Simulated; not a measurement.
Entries from a set of simulations; values are calculated unless marked as measured.

## Gaps and forces of random alloy of the monoclinic HfO2-TiO2 line, x = 0.5 (96 atoms) up the ladder of functionals

The cell holds 96 atoms: 16 Ti, 16 Hf and 64 O. Its edges and angles: a = 10.023 Å, b = 10.120 Å, c = 10.374 Å, α = 90.0°, β = 99.6°, γ = 90.0°. It derives from HfO2 (monoclinic HfO2-TiO2) and TiO2, repeated 2×2×2. monoclinic HfO2-TiO2: 96 atoms, 16 of 32 Hf sites given to Ti at random, cell and internal coordinates interpolated linearly between the end members (Vegard's rule); not relaxed, displaced by a Gaussian of 0.02 A. Lattice constants are starting values near those of PBE.

| Quantity | Value |
| --- | --- |
| method | Kohn-Sham DFT, PBE, PAW (set soft_2), plane waves (and 4 further levels or steps) |
| program | unnamed code |
| settings of one run | cutoff 420 eV, 1×1×1 k-mesh, Gaussian occupations, smearing width 0.05 eV, threads 4, repeats 1×1×1, PAW set soft 2 |
| cost | 6 runs, 7.7 min in all on 4 threads of Intel Xeon 6975P-C (Granite Rapids), shared host (the runs of this entry) |
| notes | One k-point samples the zone, so gaps and level spacings can miss the band edges. The geometry was built by rule, was displaced at random and isn’t relaxed at this level: its force components are 0.84 eV/Å r.m.s. The host structure and its lattice constant were typed by rule, without a check against the phase diagram. Only the Γ point is sampled, in a cell whose shortest periodic width is 10 Å. Spin–orbit coupling is left out, which matters for the levels of the heavy elements. |
| free energy per atom | -3416.6210 eV/atom |
| density | 7.435 g/cm³ |
| pressure | 3.554 GPa |
| r.m.s. force component | 0.8418 eV/Å |
| spacing of highest filled and lowest empty level | 2.095 eV |
| wall time of the 6 DFT runs | 7.7 min |

In order of size, the gap is 2.02 eV (LDA), 2.07 eV (PBEsol), 2.10 eV (PBE), 2.42 eV (r2SCAN) and 3.58 eV (HSE06). Among the changes of functional, dispersion, potentials or spin set against this reference that can be judged, functional HSE06 moves the forces most, by 122 meV/Å r.m.s. (14 %). Left aside here: hamiltonian.hubbard.double_counting = "amf", hamiltonian.hubbard.sites = [{"species": "Hf", "l": "d", "u_eff": 8.0}] and total_charge = 1 (68 meV/Å).

[Hosts, paths, dates, database ids (printed as entryN), source tags and the programs' standing remarks are cut or masked in the printed files.]
